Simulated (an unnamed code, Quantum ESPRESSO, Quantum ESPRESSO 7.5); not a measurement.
# Zr2CCl2 MXene, 1 layer: biaxial strain by an ASE script

Aim: band edges, gap and stiffness of Zr2CCl2 MXene, 1 layer under biaxial strain.

Calculated with Quantum ESPRESSO 7.5; plane-wave DFT, PBE, GBRV ultrasoft pseudopotentials (geometry by the unnamed code with PAW datasets; geometry under PBE).

### Step 1. Starting point

The cell holds 5 atoms: 2 Cl, 2 Zr and 1 C. Cell: a = 3.289 Å, b = 3.289 Å, c = 21.133 Å, α = 90.0°, β = 90.0°, γ = 120.0°. It derives from Zr2CCl2. Vacuum lies along c.

### Step 2. Geometry from the unnamed code

The geometry comes first, from a plane-wave PAW code, so that the later runs on this slab share one structure.

input.yaml

```yaml
crystal:
  lattice:
    - [3.289, 0.0, 0.0]
    - [-1.6445, 2.848357553, 0.0]
    - [0.0, 0.0, 21.1328385145]
  atoms:
    - { symbol: Cl, position: [0.3333333333, 0.6666666667, 0.3548978995] }
    - { symbol: Zr, position: [0.6666666667, 0.3333333333, 0.4385907495] }
    - { symbol: C, position: [0.0, 0.0, 0.5] }
    - { symbol: Zr, position: [0.3333333333, 0.6666666667, 0.5614092505] }
    - { symbol: Cl, position: [0.6666666667, 0.3333333333, 0.6451021005] }
kpoints:
  mp_grid: { grid: [12, 12, 1] }
hamiltonian:
  xc: pbe
scf:
  occupations: { method: fermi_dirac, width: 0.05 }
  convergence: { dr2_threshold: 1.0e-08 }
efield:
  axis: 3
  dipole_correction: true
  ramp_position: 0.97
  ramp_width: 0.04
relax:
  f_tol: 0.01
  cell: { fix: [c, alpha, beta] }
output:
  write_potential: true
  write_density: true
  volumetric_format: npy
```

Started as:

```bash
$ dft run input.yaml --threads 4 --pin off --max-ram 8192MiB --backend cpu --events-out ev --progress --plain --runs-dir out
```

Numbers of over 12 decimals in the logs are rounded to 6 here.

Log:

```text
Warning: relax.cell: scf.convergence.dr2_threshold = 1e-8 eV is looser than the 5e-10 eV advised for a relaxation that steers and ends on the stress (1e-10 eV for each atom of the cell: 5). What an SCF threshold leaves in a stress goes as its square root, and in the free energy as the threshold itself, and one threshold admits the most on a small cell: [figures from the program's tests cut] Set scf.convergence.dr2_threshold to 5e-10 eV or tighter. The threshold is an SCF's pass mark: one that does not reach it within its budget of iterations ends unconverged, or closes short of it on a stop that the run arms, and scf.convergence.dr2_threshold's page says what that costs each kind of run
Engine: dft, aarch64-unknown-linux-gnu
Pseudopotentials: kind: paw
Pseudopotential: Cl, paw, valence charge 7, recommended cutoff 420 eV (normal), Cl.paw
Pseudopotential: Zr, paw, valence charge 12, recommended cutoff 420 eV (normal), Zr.paw
Pseudopotential: C, paw, valence charge 4, recommended cutoff 420 eV (normal), C.paw
Functional definition: PBE
  parameter kappa = 0.804
  parameter beta = 0.066725
  exchange = pbe_x(kappa = kappa, mu = beta*pi^2/3)
  correlation = pbe_c(beta = beta)
Crystal: 5 atoms, lattice volume = 197.978 Å³
Basis set: ecut = 420 eV, 3971 PW (Γ), exchange–correlation on 48×48×288 points (8 copies of the dense FFT grid, shifted against one another)
Bands: 26, of which v1, the nominal top of the filled ones, is band 21 counted from 1 (20 counted from 0)
Symmetry: 6 space group operations
k-points: 19 of 144 (time reversal used)
Non-local potential: Cl, projectors of the file, l = 0: 2, l = 1: 2, l = 2: 2
Non-local potential: Zr, projectors of the file, l = 0: 3, l = 1: 2, l = 2: 2, l = 3: 2
Non-local potential: C, projectors of the file, l = 0: 2, l = 1: 2, l = 2: 1
PAW form: soft (Blöchl's): semilocal exchange-correlation on the pseudo side does not see the compensation charge
PAW one-centre angular grid: Cl, 110 points (default); XC on 64 Gauss nodes
PAW one-centre angular grid: Zr, 590 points (default); XC on 64 Gauss nodes
PAW one-centre angular grid: C, 110 points (default); XC on 64 Gauss nodes
Initial density: superposition of atomic densities (neutral atoms: chi_scale 0, normalization atom), corrected by the library's trained network
Initial wavefunctions: pseudopotential atomic-orbital guess
Functional: x = pbe(κ = 0.804, μ = 0.219515), c = pbe(β = 0.066725)
SCF iter   1: F=—  HF=-10784.840940 eV  |F-HF|=—  |Δ(HF+E_count)|=         —  Δρ=3.17e-3  dr2=1.40e-1  ethr=1.77e-3  p=0.001 e·Å  D=4.87e-4 V/Å  ΔV_dip=-0.01 eV  dr2_dipole=7.34e-6  V_vac-E_F(+/−)=4.62/4.63 eV  ⟨swp⟩=7.3  Hψ=2563  notcnv=0
efield: sawtooth ramp at fractional position 0.9700 (set: `efield.ramp_position`, or a place that a band, a saddle search or an elastic batch's reference lends), width 0.0400; the density the first Hamiltonian is built on has a dipole p = 0.001 e·Å; the dipole correction subtracts the counter field D = 4.87e-4 V/Å, which shifts the + side's vacuum level by -0.01 eV against the − side's; the planar-averaged density in the ramp window peaks in size at 3.5e-5 e/Å³
preconditioner: auto → LDOS  [insulator: Δε(μ)=0.131 eV  Ē_g=9.122 eV  σ=0.050 eV  W_gap=0.53  n_scr=14 (ndim 8)  ℏωp=13.5 eV  f_vac=0.562  D(μ)=1.63/eV (n_scr^D=8)  ε∞_Penn≈3.2  β→1.0]
SCF iter   2: F=—  HF=-10784.826726 eV  |F-HF|=—  |Δ(HF+E_count)|=   1.42e-2  Δρ=2.90e-3  dr2=3.47e-2  ethr=3.33e-4  p=-0.000 e·Å  D=-1.95e-4 V/Å  ΔV_dip=0.00 eV  dr2_dipole=1.39e-6  V_vac-E_F(+/−)=3.80/3.79 eV  ⟨swp⟩=3.0  Hψ=981  notcnv=0  defer=5
SCF iter   3: F=—  HF=-10784.819317 eV  |F-HF|=—  |Δ(HF+E_count)|=   7.41e-3  Δρ=6.98e-4  dr2=1.94e-3  ethr=8.27e-5  p=0.000 e·Å  D=4.67e-6 V/Å  ΔV_dip=-0.00 eV  dr2_dipole=3.87e-8  V_vac-E_F(+/−)=4.03/4.03 eV  ⟨swp⟩=2.0  Hψ=778  notcnv=0  defer=5
SCF iter   4: F=—  HF=-10784.818968 eV  |F-HF|=—  |Δ(HF+E_count)|=   3.49e-4  Δρ=1.64e-4  dr2=9.41e-5  ethr=4.61e-6  p=-0.000 e·Å  D=-7.02e-6 V/Å  ΔV_dip=0.00 eV  dr2_dipole=4.87e-9  V_vac-E_F(+/−)=3.98/3.98 eV  ⟨swp⟩=2.2  Hψ=724  notcnv=0  defer=5
SCF iter   5: F=—  HF=-10784.818981 eV  |F-HF|=—  |Δ(HF+E_count)|=   1.35e-5  Δρ=6.52e-5  dr2=7.45e-6  ethr=2.24e-7  p=-0.000 e·Å  D=-2.79e-6 V/Å  ΔV_dip=0.00 eV  dr2_dipole=5.35e-10  V_vac-E_F(+/−)=3.98/3.98 eV  ⟨swp⟩=2.5  Hψ=888  notcnv=0  defer=5
SCF iter   6: F=—  HF=-10784.818966 eV  |F-HF|=—  |Δ(HF+E_count)|=   1.46e-5  Δρ=1.62e-5  dr2=3.26e-7  ethr=1.77e-8  p=-0.000 e·Å  D=-8.90e-7 V/Å  ΔV_dip=0.00 eV  dr2_dipole=4.26e-11  V_vac-E_F(+/−)=3.97/3.97 eV  ⟨swp⟩=2.2  Hψ=751  notcnv=0  defer=5
SCF iter   7: F=—  HF=-10784.818967 eV  |F-HF|=—  |Δ(HF+E_count)|=   6.59e-7  Δρ=4.73e-6  dr2=2.98e-8  ethr=7.76e-10  p=-0.000 e·Å  D=-2.34e-7 V/Å  ΔV_dip=0.00 eV  dr2_dipole=1.10e-12  V_vac-E_F(+/−)=3.97/3.97 eV  ⟨swp⟩=2.3  Hψ=925  notcnv=0  defer=5
SCF iter   8: F=-10784.818967 eV  HF=-10784.818967 eV  |F-HF|=6.74e-9  |Δ(HF+E_count)|=   6.40e-8  Δρ=1.10e-6  dr2=1.19e-9  ethr=2.38e-11  p=0.000 e·Å  D=9.96e-8 V/Å  ΔV_dip=-0.00 eV  dr2_dipole=5.43e-16  V_vac-E_F(+/−)=3.97/3.97 eV  ⟨swp⟩=9.6  Hψ=3526  notcnv=0
SCF 1 converged in 8 iterations: F = -10784.818967 eV  dr2 = 1.19e-9
  greatest PAW one-centre occupation: 0.996 electrons in one spin orbital (limit 2), on the Zr atom at site 1 (counted from 0), in its partial waves of l = 0
relax step   1: F+E_penalty+E_count = -10784.81896723 eV  Δ(F+E_penalty+E_count) = +0.000e0 eV  max|allowed force component| = 1.505e0 eV/Å  Δτ_max = 0.0000 Å  P = +3.128 GPa  Ω = 197.978 Å³  fix = [c, alpha, beta]  reactions: c +0.373 GPa  (8 SCF iters, accepted)
Crystal: 5 atoms, lattice volume = 218.199 Å³
Basis set: ecut = 420 eV, 4247 PW (Γ), exchange–correlation on 48×48×288 points (8 copies of the dense FFT grid, shifted against one another)
Initial density: handed on by an earlier stage of this run
Initial wavefunctions: those handed on with the density
iter 1 solved again at ethr=5.38e-4 eV; its pass at ethr=3.10e-3 eV (dr2=2.26e-1 eV) is discarded
SCF iter   1: F=—  HF=-10785.128050 eV  |F-HF|=—  |Δ(HF+E_count)|=         —  Δρ=6.89e-3  dr2=2.29e-1  ethr=5.38e-4  p=0.000 e·Å  D=2.22e-7 V/Å  ΔV_dip=-0.00 eV  dr2_dipole=1.54e-11  V_vac-E_F(+/−)=3.92/3.92 eV  ⟨swp⟩=1.7  Hψ=3334  notcnv=0
[...]
SCF iter   6: F=—  HF=-10785.166940 eV  |F-HF|=—  |Δ(HF+E_count)|=   1.94e-5  Δρ=1.29e-5  dr2=3.99e-7  ethr=1.56e-8  p=-0.000 e·Å  D=-8.92e-8 V/Å  ΔV_dip=0.00 eV  dr2_dipole=9.87e-13  V_vac-E_F(+/−)=4.28/4.28 eV  ⟨swp⟩=2.0  Hψ=686  notcnv=0  defer=4
SCF iter   7: F=—  HF=-10785.166941 eV  |F-HF|=—  |Δ(HF+E_count)|=   2.83e-7  Δρ=3.78e-6  dr2=3.00e-8  ethr=9.51e-10  p=0.000 e·Å  D=1.20e-7 V/Å  ΔV_dip=-0.00 eV  dr2_dipole=1.35e-12  V_vac-E_F(+/−)=4.28/4.28 eV  ⟨swp⟩=2.5  Hψ=901  notcnv=0  defer=4
SCF iter   8: F=-10785.166941 eV  HF=-10785.166941 eV  |F-HF|=1.49e-8  |Δ(HF+E_count)|=   1.41e-8  Δρ=1.07e-6  dr2=1.40e-9  ethr=2.38e-11  p=0.000 e·Å  D=4.63e-8 V/Å  ΔV_dip=-0.00 eV  dr2_dipole=2.19e-14  V_vac-E_F(+/−)=4.28/4.28 eV  ⟨swp⟩=9.3  Hψ=3488  notcnv=0
SCF 3 converged in 8 iterations: F = -10785.166941 eV  dr2 = 1.40e-9
relax step   3: F+E_penalty+E_count = -10785.16694055 eV  Δ(F+E_penalty+E_count) = -8.512e-2 eV  max|allowed force component| = 4.775e-1 eV/Å  Δτ_max = 0.0834 Å  P = -0.718 GPa  Ω = 217.664 Å³  energy of the carried Pulay correction = -3.645e-3 eV  fix = [c, alpha, beta]  reactions: c -0.977 GPa  (8 SCF iters, accepted)
[...]
relax step   4: F+E_penalty+E_count = -10785.17942094 eV  Δ(F+E_penalty+E_count) = -1.248e-2 eV  max|allowed force component| = 5.181e-2 eV/Å  Δτ_max = 0.0194 Å  P = -0.126 GPa  Ω = 217.002 Å³  energy of the carried Pulay correction = -3.528e-3 eV  fix = [c, alpha, beta]  reactions: c -0.119 GPa  (7 SCF iters, accepted)
[...]
relax step   5: F+E_penalty+E_count = -10785.17973257 eV  Δ(F+E_penalty+E_count) = -3.116e-4 eV  max|allowed force component| = 7.683e-3 eV/Å  Δτ_max = 0.0018 Å  P = -0.009 GPa  Ω = 216.607 Å³  energy of the carried Pulay correction = -3.458e-3 eV  fix = [c, alpha, beta]  reactions: c -0.022 GPa  (6 SCF iters, accepted)
Initial wavefunctions: pseudopotential atomic-orbital guess (no wavefunctions were taken with the density)
iter 1 solved again at ethr=6.51e-7 eV; its pass at ethr=3.10e-3 eV (dr2=2.73e-4 eV) is discarded
SCF iter   1: F=—  HF=-10785.185013 eV  |F-HF|=—  |Δ(HF+E_count)|=         —  Δρ=1.60e-4  dr2=1.05e-5  ethr=6.51e-7  p=0.000 e·Å  D=1.87e-7 V/Å  ΔV_dip=-0.00 eV  dr2_dipole=7.79e-13  V_vac-E_F(+/−)=4.34/4.34 eV  ⟨swp⟩=3.9  Hψ=4010  notcnv=0
efield: sawtooth ramp at fractional position 0.9700 (set: `efield.ramp_position`, or a place that a band, a saddle search or an elastic batch's reference lends), width 0.0400; the density the first Hamiltonian is built on has a dipole p = 0.000 e·Å; the dipole correction subtracts the counter field D = 1.87e-7 V/Å, which shifts the + side's vacuum level by -0.00 eV against the − side's; the planar-averaged density in the ramp window peaks in size at 1.1e-7 e/Å³
preconditioner: auto → LDOS  [insulator: Δε(μ)=0.172 eV  Ē_g=8.889 eV  σ=0.050 eV  W_gap=0.53  n_scr=12 (ndim 8)  ℏωp=12.9 eV  f_vac=0.573  D(μ)=1.00/eV (n_scr^D=6)  ε∞_Penn≈3.1  β→1.0]
SCF iter   2: F=—  HF=-10785.185134 eV  |F-HF|=—  |Δ(HF+E_count)|=   1.21e-4  Δρ=7.36e-5  dr2=1.78e-5  ethr=2.51e-8  p=-0.000 e·Å  D=-6.83e-8 V/Å  ΔV_dip=0.00 eV  dr2_dipole=2.49e-11  V_vac-E_F(+/−)=4.34/4.34 eV  ⟨swp⟩=3.6  Hψ=1131  notcnv=0
SCF iter   3: F=—  HF=-10785.185132 eV  |F-HF|=—  |Δ(HF+E_count)|=   2.09e-6  Δρ=3.03e-5  dr2=3.70e-6  ethr=2.51e-8  p=0.000 e·Å  D=3.26e-7 V/Å  ΔV_dip=-0.00 eV  dr2_dipole=2.35e-12  V_vac-E_F(+/−)=4.34/4.34 eV  ⟨swp⟩=2.0  Hψ=704  notcnv=0
SCF iter   4: F=—  HF=-10785.185108 eV  |F-HF|=—  |Δ(HF+E_count)|=   2.33e-5  Δρ=8.35e-6  dr2=2.35e-7  ethr=8.82e-9  p=0.000 e·Å  D=2.57e-7 V/Å  ΔV_dip=-0.00 eV  dr2_dipole=1.36e-12  V_vac-E_F(+/−)=4.34/4.34 eV  ⟨swp⟩=2.0  Hψ=699  notcnv=0
SCF iter   5: F=-10785.185108 eV  HF=-10785.185108 eV  |F-HF|=2.13e-9  |Δ(HF+E_count)|=   3.86e-8  Δρ=1.11e-6  dr2=4.79e-9  ethr=2.38e-11  p=0.000 e·Å  D=1.09e-7 V/Å  ΔV_dip=-0.00 eV  dr2_dipole=1.34e-15  V_vac-E_F(+/−)=4.34/4.34 eV  ⟨swp⟩=10.3  Hψ=4193  notcnv=0
SCF 6 converged in 5 iterations: F = -10785.185108 eV  dr2 = 4.79e-9
relax step   6: F+E_penalty+E_count = -10785.18510833 eV  Δ(F+E_penalty+E_count) = -5.376e-3 eV  max|allowed force component| = 7.901e-3 eV/Å  Δτ_max = 0.0000 Å  P = +0.019 GPa  Ω = 216.607 Å³  fix = [c, alpha, beta]  reactions: c -0.009 GPa  stress off target by 3.34e-2 GPa on what of the cell is left free  SCF on the basis re-selected at this cell (its energy is not comparable with the rows above)  (5 SCF iters)
basis re-selected at this cell: Δ(F+E_penalty+E_count) = -5.376e-3 eV, ΔP = +0.028 GPa vs the last step (what re-selecting the basis moved, of the pressure what is left beyond the Pulay correction that the steps carried, after the strain that the cell walked since its last selection, with what the two solves' SCF thresholds leave and, on support functions, any second-order correction that the steps lacked; it is no m [...]
SCF converged after 5 iterations
Free energy (F): -10785.185108 eV
Harris-Foulkes:  -10785.185108 eV  (|F-HF|=2.13e-9)
Internal energy: -10785.176072 eV  (E = F + TS)
E sigma→0 (E₀):  -10785.180590 eV
Entropy (-TS):   -0.009037 eV (-1.807 meV/atom)
Fermi energy:    2.144598 eV
Dipole field:    D = 0.000000 V/Å  (p = 0.000000 e·Å, saw-weighted, corrected)
Work function:   Φ+ = 4.3363 eV   Φ− = 4.3363 eV
Levels:          The Fermi level and band energies are counted from a zero that moves with the ramp; work functions are not
--- Per-component energies (eV) ---
  E_band       = -609.224377
  E_kinetic    = 1079.956541
  E_local      = -26405.296362  (includes V_loc(G=0)·N_el)
  E_nonlocal   = 240.854972
  E_hartree    = 12662.025154
  E_xc         = -588.592843
  E_vxc        = -689.518852  (∫ρ·V_xc dr)
  E_paw        = -7324.485772  (= ΣΔE_a)
  E_vpaw       = -159.268243  (= ΣTr[D̂ρ^β])
  E_aug_tail   = 0.000236  (compensation charges beyond the density's cutoff)
  E_efield     = 0.000000  (sawtooth field / dipole correction)
  E_vefield    = -0.000001  (∫n·V_field dr)
  E_ewald      = 9550.362001
  E_smearing   = -0.009037  (= −TS)
  E_closure    = -0.000000  (closes the sum)
  Σ components = -10785.185108   (vs F -10785.185108, Δ=0.00e0)
--- Forces (eV/Å), atoms counted from 1 ---
  atom   1  Cl     0.00000000     0.00000000     0.00524225
  atom   2  Zr     0.00000000    -0.00000000    -0.00790102
  atom   3  C      0.00000000     0.00000000     0.00000008
  atom   4  Zr     0.00000000     0.00000000     0.00790022
  atom   5  Cl     0.00000000    -0.00000000    -0.00524180
  max |Σ_I F_I| component: 2.69e-7 eV/Å
--- Stress (GPa, compression-positive) ---
        0.033367       0.000000       0.000000
        0.000000       0.033367       0.000000
        0.000000       0.000000      -0.009214
  P = ⅓ Tr σ = 0.0192 GPa (0.192 kbar)
--- Band table (eV; the first three rows and the last of 19) ---
  k-point 0: bands = [... 17 lower, -1.4305, -0.5150, -0.5150, 2.1599, 2.1599, 2.7251, 4.3266, 4.3446, ... 1 higher]
  k-point 1: bands = [... 17 lower, -1.3563, -0.7719, -0.5855, 1.9715, 2.3052, 2.7795, 4.1178, 4.3634, ... 1 higher]
  k-point 2: bands = [... 17 lower, -1.2997, -1.1412, -0.7067, 1.4877, 2.6975, 2.9454, 3.9786, 4.4598, ... 1 higher]
  k-point 18: bands = [... 17 lower, -1.4911, -1.4911, -0.7546, 2.7054, 3.0822, 3.0822, 4.8123, 5.2114, ... 1 higher]
--- Relaxed structure (5 steps of the walk, 5 accepted, 1 SCFs on fresh bases) ---
  F+E_penalty+E_count = -10785.18510833 eV   max|allowed force component| = 7.901e-3 eV/Å   (the final SCF, on the basis selected at the relaxed cell)
  cell:  # Å, volume = 216.6074 Å³
    - [3.440269, 0.0, 0]
    - [-1.720135, 2.979361, 0]
    - [0, 0, 21.1328385145]
  atoms:
    - { symbol: Cl, position: [0.333333, 0.666667, 0.358559] }
    - { symbol: Zr, position: [0.666667, 0.333333, 0.443413] }
    - { symbol: C, position: [0, 0, 0.500000] }
    - { symbol: Zr, position: [0.333333, 0.666667, 0.556587] }
    - { symbol: Cl, position: [0.666667, 0.333333, 0.641441] }
```

Wall time 12 s (4 threads of Arm Neoverse V2, shared host); peak memory 0.53 GiB.

Step by step:

| step | energy less that of the first step (eV) | largest force component (eV/Å) | pressure (GPa) | volume (Å³) |
| --- | --- | --- | --- | --- |
| 1 | 0.0000 | 1.5047 | 3.13 | 197.98 |
| 2 | -0.2629 | 1.7448 | 0.75 | 218.20 |
| 3 | -0.3480 | 0.4775 | -0.72 | 217.66 |
| 4 | -0.3605 | 0.0518 | -0.13 | 217.00 |
| 5 | -0.3608 | 0.0077 | -0.01 | 216.61 |
| 6* | -0.3661 | 0.0079 | 0.02 | 216.61 |

Relaxation steps marked * repeat the geometry before them on a plane-wave basis chosen anew for their cell, so energy and pressure can jump there.

Forces are held to the 6 operations that the run works with; a distortion that breaks them can't arise in this run.

| cell as run | before | after | change |
| --- | --- | --- | --- |
| a (Å) | 3.289 | 3.440 | +4.6 % |
| b (Å) | 3.289 | 3.440 | +4.6 % |

The atoms that moved most (Å, along periodic axes as changes of fractional coordinates times the final cell, across vacuum about the mean position):

| atom | dx | dy | dz | length |
| --- | --- | --- | --- | --- |
| Zr2 | 0.000 | 0.000 | 0.102 | 0.102 |
| Zr4 | 0.000 | 0.000 | -0.102 | 0.102 |
| Cl5 | 0.000 | 0.000 | -0.077 | 0.077 |
| Cl1 | 0.000 | 0.000 | 0.077 | 0.077 |

Final coordinates:

```cif
data_structure
_symmetry_space_group_name_H-M 'P 1'
_symmetry_Int_Tables_number 1
_cell_length_a 3.4403
_cell_length_b 3.4403
_cell_length_c 21.1328
_cell_angle_alpha 90.000
_cell_angle_beta 90.000
_cell_angle_gamma 120.000
_cell_volume 216.61
loop_
_atom_site_label
_atom_site_type_symbol
_atom_site_fract_x
_atom_site_fract_y
_atom_site_fract_z
_atom_site_occupancy
Cl1 Cl 0.33333 0.66667 0.35856 1
Zr2 Zr 0.66667 0.33333 0.44341 1
C3 C 0.00000 0.00000 0.50000 1
Zr4 Zr 0.33333 0.66667 0.55659 1
Cl5 Cl 0.66667 0.33333 0.64144 1
```

Read from the output:

```
free energy                     : -10785.1851 eV
energy at zero smearing         : -10785.1806 eV
smearing term TS                : 0.009037 eV
Fermi energy                    : 2.145 eV
symmetry operations             : 6
work function of the upper face : 4.336 eV
work function of the lower face : 4.336 eV
dipole along the normal         : 1.87e-7 e·Å
```

(Part 1 of 2 ends here.)

[Logs are printed without paths, hosts, clocks, repeated set-up lines and the standing remarks that a program may print on its own settings, such as how far it seeks lower states.]

[Hosts, paths, dates, database ids (printed as entryN), source tags and the programs' standing remarks are cut or masked in the printed files.]

[Maps of the electrostatic potential energy from the unnamed code leave out the sawtooth potential of an applied field or a dipole correction, so their vacuum need not be flat; planar profiles and work functions include it.]
